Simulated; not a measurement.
**Phonon-limited resistivity of Cu-Rh-Cu stack of (111) layers**

Aim: how strongly do electrons couple to phonons in Cu-Rh-Cu stack of (111) layers, and what resistivity does that give?

Main program and level: unnamed code; DFT PBEsol, scalar-relativistic, plane waves, PAW; PAW set soft_1.

Most raw output is cut from this account.

## (1) Starting point

The cell holds 3 atoms: 2 Cu and 1 Rh. Its edges and angles: a = 2.687 Å, b = 2.687 Å, c = 15.388 Å, α = 90.0°, β = 90.0°, γ = 120.0°. Vacuum lies along c.

## (2) Relaxing cell and atoms

The structure is brought to rest under this functional.

Input file input.yaml:

```yaml
crystal:
  lattice:
    - [2.68701, 0.0, 0.0]
    - [-1.3435, 2.32702, 0.0]
    - [0.0, 0.0, 15.38786]
  atoms:
    - { symbol: Cu, position: [0.0, 0.0, 0.35742457] }
    - { symbol: Rh, position: [0.33333333, 0.66666667, 0.5] }
    - { symbol: Cu, position: [0.66666667, 0.33333333, 0.64257543] }
  periodic: [true, true, false]
kpoints:
  mp_grid: { grid: [12, 12, 1] }
hamiltonian:
  xc: pbesol
  pseudopotentials: { kind: paw, paw: { folder: soft_1 }, xc_functional: pbe }
scf:
  occupations: { method: gaussian, width: 0.1 }
output:
  forces: true
  stress: true
  eigenvalues: true
relax:
  adjacent_minimum: "off"
  f_tol: 0.005
  max_steps: 80
  cell: { stress_2d_tol: 0.02 }
```

The run is started by

```
$ dft run input.yaml --threads 4 --pin off --max-ram 12288MiB --backend cpu --events-out ev --progress --plain --runs-dir out
```

Elapsed: 11 s, on 4 threads of Arm Neoverse V2, shared host; peak memory 0.57 GiB.

Step by step:

```
step  energy less that of the first step (eV)  largest force component (eV/Å)  volume (Å³)
   1                                   0.0000                          0.6302       203.69
   2                                  -0.2708                          0.2141       188.21
   3                                  -0.2846                          0.0515       185.60
   4                                  -0.2854                          0.0017       185.07
  5*                                  -0.2824                          0.0019       185.07
```

Relaxation steps marked * repeat the geometry before them on a plane-wave basis chosen anew for their cell, so energy and pressure can jump there.

Forces are held to the 12 operations that the run works with; a distortion that breaks them can't arise in this run.

```
cell as run  before  after  change
      a (Å)   2.687  2.561  -4.7 %
      b (Å)   2.687  2.561  -4.7 %
```

The atoms that moved most (Å, along periodic axes as changes of fractional coordinates times the final cell, across vacuum about the mean position):

```
atom     dx     dy      dz  length
 Cu3  0.000  0.000  -0.041   0.041
 Cu1  0.000  0.000   0.041   0.041
```

Final coordinates:

```cif
data_structure
_symmetry_space_group_name_H-M 'P 1'
_symmetry_Int_Tables_number 1
_cell_length_a 2.5613
_cell_length_b 2.5613
_cell_length_c 32.5757
_cell_angle_alpha 90.000
_cell_angle_beta 90.000
_cell_angle_gamma 120.000
_cell_volume 185.07
loop_
_atom_site_label
_atom_site_type_symbol
_atom_site_fract_x
_atom_site_fract_y
_atom_site_fract_z
_atom_site_occupancy
Cu1 Cu 0.00000 0.00000 0.17009 1
Rh2 Rh 0.33333 0.66667 0.23619 1
Cu3 Cu 0.66667 0.33333 0.30229 1
```

Numbers from this step:

```
metallic on mesh  : yes
gap on the k-mesh : 0 eV
```

The relaxation ends with a largest force component of 0.0019 eV/Å.

## (3) Relaxing tightly for phonons

Residual forces and stress shift phonon frequencies, so the cell is relaxed again, with tight thresholds and the mesh and smearing of this input.

input.yaml, the sections that differ from step 2:

```yaml
crystal:
  lattice:
    - [2.5612659875, -2.7517e-06, 0.0]
    - [-1.2806306107, 2.2181227868, 0.0]
    - [0.0, 0.0, 32.5757230251]
  atoms:
    - { symbol: Cu, position: [0.0, 0.0, 0.1700853836] }
    - { symbol: Rh, position: [0.3333333333, 0.6666666667, 0.2361860086] }
    - { symbol: Cu, position: [0.6666666667, 0.3333333333, 0.3022866336] }
  periodic: [true, true, false]
scf:
  occupations: { method: methfessel_paxton, width: 0.2 }
relax:
  adjacent_minimum: "off"
  f_tol: 0.001
  max_steps: 60
  cell: { stress_2d_tol: 0.002 }
# kpoints, hamiltonian, output: as in step 2
```

It took 9 s on 4 threads; peak memory 0.57 GiB; 34 s of CPU time.

Little changed from the start: no atom moved by 0.005 Å and no cell edge by 0.1 %.

## (4) Phonons: q 2×2×1, k 8×8×1

Couplings are defined for a stable lattice alone, so phonons come first.

Input file input.yaml:

```yaml
crystal:
  lattice:
    - [2.5611385499, -2.7516e-06, 0.0]
    - [-1.280566892, 2.2180124226, 0.0]
    - [0.0, 0.0, 32.5757230251]
  atoms:
    - { symbol: Cu, position: [0.0, 0.0, 0.1700783996] }
    - { symbol: Rh, position: [0.3333333333, 0.6666666667, 0.2361860086] }
    - { symbol: Cu, position: [0.6666666667, 0.3333333333, 0.3022936176] }
  periodic: [true, true, false]
kpoints:
  mp_grid: { grid: [8, 8, 1] }
hamiltonian:
  xc: pbesol
  pseudopotentials: { kind: paw, paw: { folder: soft_1 }, xc_functional: pbe }
scf:
  occupations: { method: methfessel_paxton, width: 0.2 }
output:
  eigenvalues: true
phonons:
  method: dfpt
  qmesh: [2, 2, 1]
  temperatures: { t_max: 1000, t_step: 50 }
  qpath:
    path:
      - [0.0, 0.0, 0.0]
      - [0.5, 0.0, 0.0]
      - [0.33333333, 0.33333333, 0.0]
      - [0.0, 0.0, 0.0]
    npoints: 10
```

The job ended after 77 s (4 threads; peak memory 1 GiB).

Numbers from this step:

```
zero point energy                                                              : 0.08063 eV/cell
share of imaginary modes in the plain interpolation between solved wavevectors : 0.0045
highest frequency, solved or plainly interpolated                              : 268.1 cm⁻¹
```

Solved on the 2×2×1 mesh alone; all other wavevectors are interpolated. The phonon branches at the labelled points (cm⁻¹):

```
  point  branch 1  branch 2  branch 3  branch 4  branch 5  branch 6  branch 7  branch 8  branch 9
      Γ         0         0         0        69        69        97        97       152       211
halfway        41        85       104       115       141       146       150       190       208
      M        59       117       125       134       156       173       200       201       268
halfway        56       124       132       149       152       192       196       205       261
      K        55       128       128       173       173       179       186       240       240
halfway        43       109       111       124       134       159       172       186       218
      Γ         0         0         0        69        69        97        97       152       211
```

Lowest modes at the softest wavevector of the mesh. The modes at q = (0.500, 0.500, 0.000) (shares of kinetic energy by element, %):

```
mode  frequency (cm⁻¹)  Cu %  Rh %
   1              59.3    25    75
   2             117.0    80    20
   3             124.7    74    26
   4             133.5   100     0
   5             155.6   100     0
   6             173.1    20    80
```

Displacements in mode 1 (59.3 cm⁻¹), the largest set to 1, in the home cell:
```
Cu1  0.23 -0.13 -0.45
Rh2  0.13 -0.08 -1.00
Cu3 -0.23  0.13  0.45
```

Displacements in mode 5 (155.6 cm⁻¹), the largest set to 1, in the home cell:
```
Cu1  0.02 -0.01  1.00
Rh2  0.00  0.00  0.00
Cu3  0.02 -0.01  1.00
```

Among the solved wavevectors the lowest mode, translations apart, is 59.3 cm⁻¹, so these are real on this k mesh.

## (5) Electron–phonon run: q 2×2×1, k 8×8×1, scattering 12×12×1

The cheapest meshes give a first estimate and the cost of a run.

input.yaml: that of step 4 with these lines changed.

```diff
@@ -30 +30,6 @@
     npoints: 10
+  electrical_resistivity:
+    mesh: [12, 12, 1]
+    temperatures: [20.0, 50.0, 77.0, 100.0, 150.0, 200.0, 300.0, 400.0, 600.0, 800.0]
+  superconductivity: { mesh: [12, 12, 1], eliashberg_equations: false }
+  electron_occupations: "off"
```

The job ended after 85 s (4 threads; peak memory 1 GiB).

The run ended with an error.

The program's message: “electrical resistivity: the mode of lowest frequency at the wavevector [0.0000, 0.0833, 0.0000] is imaginary, -7.09 cm⁻¹ (written negative): every mode at the wavevectors of the force constants' own s …”

The run stops because a mode is imaginary on the scattering mesh, where no scattering rate is defined; denser k meshes, other smearings and, between solved wavevectors, finer q meshes show whether the instability is real.

## (6) Coupling and resistivity: q 3×3×1, k 9×9×1, scattering 18×18×1

The next rung changes the q mesh, which sets the reach of the force constants and couplings; the k mesh of the density and its response; the scattering mesh, which samples the Fermi surface.

input.yaml, the sections that differ from step 5:

```yaml
kpoints:
  mp_grid: { grid: [9, 9, 1] }
phonons:
  method: dfpt
  qmesh: [3, 3, 1]
  temperatures: { t_max: 1000, t_step: 50 }
  qpath:
    path:
      - [0.0, 0.0, 0.0]
      - [0.5, 0.0, 0.0]
      - [0.33333333, 0.33333333, 0.0]
      - [0.0, 0.0, 0.0]
    npoints: 10
  electrical_resistivity:
    mesh: [18, 18, 1]
    temperatures: [20.0, 50.0, 77.0, 100.0, 150.0, 200.0, 300.0, 400.0, 600.0, 800.0]
  superconductivity: { mesh: [18, 18, 1] }
# crystal, hamiltonian, scf, output: as in step 5
```

It took 4.2 min on 4 threads; peak memory 2.4 GiB.

This step gave:

```
zero point energy                                                              : 0.08444 eV/cell
share of imaginary modes in the plain interpolation between solved wavevectors : 0
highest frequency, solved or plainly interpolated                              : 284 cm⁻¹
cell height                                                                    : 32.58 Å
sheet resistance 300K                                                          : 244.3 Ω/square, mean in the plane
resistivity at 300 K                                                           : 79.58 μΩ cm, mean of the axes, of the whole cell with its vacuum
coupling constant λ                                                            : 0.792
density of states at the Fermi level                                           : 1.821 states/eV a spin and cell
log mean phonon energy ħω_log                                                  : 9.282 meV
transport coupling constant λ_tr                                               : 1.315, 1.315, 0 (xx, yy, zz)
Drude plasma energy                                                            : 3.602, 3.602, 0 eV (xx, yy, zz), of the whole cell with its vacuum
second-moment phonon energy ħω₂                                                : 12.74 meV
```

Of the whole cell with its vacuum, so only the sheet resistance is a property of the layer; the means are those of the plane. Resistivity, by row:

```
T (K)  ρ_xx (μΩ cm)    ρ_yy  ρ_zz  ρ by Ziman's lowest order, mean  ρ by relaxation times, mean  within 2 % of the coarser mesh
   20        0.7118  0.7118     -                            1.776                       0.7374                              no
   50         7.907   7.907     -                            13.38                        8.047                              no
   77         15.86   15.86     -                            24.79                        16.36                              no
  100         22.82   22.82     -                            34.52                        23.66                              no
  150         37.74   37.74     -                            55.15                        39.19                              no
  200         52.18   52.18     -                            74.87                        54.06                              no
  300         79.58   79.58     -                            111.7                        81.65                              no
  400         105.1   105.1     -                            145.8                        106.5                              no
  600           152     152     -                            209.6                        150.9                              no
  800         195.4   195.4     -                            271.3                        191.2                              no
```

The self-energy step met imaginary modes, so this run fell back to plain Fourier phonons and is not comparable with runs that kept it. Some states were left unconverged by the eigensolver. By its own test the run is not converged in the mesh. λ = 0.792 and 244 Ω per square at 300 K. The run's own test puts 18 % between its two finest meshes on the component of the resistivity at 300 K that moves most, so it is not converged. By the run's own test λ moves by 17 % between its two finest scattering meshes.

## (7) Resistivity: scattering mesh 24×24×1

The next rung changes the scattering mesh, which samples the Fermi surface.

input.yaml: that of step 6 with these lines changed.

```diff
@@ -31,4 +31,4 @@
   electrical_resistivity:
-    mesh: [18, 18, 1]
+    mesh: [24, 24, 1]
     temperatures: [20.0, 50.0, 77.0, 100.0, 150.0, 200.0, 300.0, 400.0, 600.0, 800.0]
-  superconductivity: { mesh: [18, 18, 1] }
+  superconductivity: { mesh: [24, 24, 1] }
```

Wall time 4.3 min (4 threads); peak memory 2.4 GiB.

Numbers from this step:

- sheet resistance 300K: 261.8 Ω/square, mean in the plane
- resistivity at 300 K: 85.3 μΩ cm, mean of the axes, of the whole cell with its vacuum
- coupling constant λ: 0.7626
- density of states at the Fermi level: 1.765 states/eV a spin and cell
- log mean phonon energy ħω_log: 9.234 meV
- transport coupling constant λ_tr: 1.299, 1.299, 0 (xx, yy, zz)
- Drude plasma energy: 3.407, 3.407, 0 eV (xx, yy, zz), of the whole cell with its vacuum
- second-moment phonon energy ħω₂: 12.69 meV

The self-energy step met imaginary modes, so this run fell back to plain Fourier phonons and is not comparable with runs that kept it. Some states were left unconverged by the eigensolver. By its own test the run is not converged in the mesh. λ = 0.763 and 262 Ω per square at 300 K, against 0.792 and 244 in the run with q 3×3×1, k 9×9×1, scattering 18×18×1 (-3.7 % and +7.2 %). The run's own test puts 18 % between its two finest meshes on the component of the resistivity at 300 K that moves most, more than that change. By the run's own test λ moves by 17 % between its two finest scattering meshes.

## (8) Resistivity: q 3×3×1, k 12×12×1, scattering 24×24×1

The next rung changes the k mesh of the density and its response.

input.yaml: that of step 7 with these lines changed.

```diff
@@ -11,3 +11,3 @@
 kpoints:
-  mp_grid: { grid: [9, 9, 1] }
+  mp_grid: { grid: [12, 12, 1] }
 hamiltonian:
```

Elapsed: 6.4 min, on 4 threads; peak memory 2.1 GiB; 25 min of CPU time.

This step gave:

* zero point energy: 0.08563 eV/cell
* highest frequency, solved or plainly interpolated: 291.7 cm⁻¹
* sheet resistance 300K: 202.5 Ω/square, mean in the plane
* resistivity at 300 K: 65.98 μΩ cm, mean of the axes, of the whole cell with its vacuum
* coupling constant λ: 0.5853
* density of states at the Fermi level: 1.785 states/eV a spin and cell
* log mean phonon energy ħω_log: 11.64 meV
* transport coupling constant λ_tr: 0.9526, 0.9526, 0 (xx, yy, zz)
* Drude plasma energy: 3.391, 3.391, 0 eV (xx, yy, zz), of the whole cell with its vacuum
* second-moment phonon energy ħω₂: 15.05 meV

(Part 1 of 2 ends here.)

[Logs are printed without paths, hosts, clocks, repeated set-up lines and the standing remarks that a program may print on its own settings, such as how far it seeks lower states.]

[Hosts, paths, dates, database ids (printed as entryN), source tags and the programs' standing remarks are cut or masked in the printed files.]
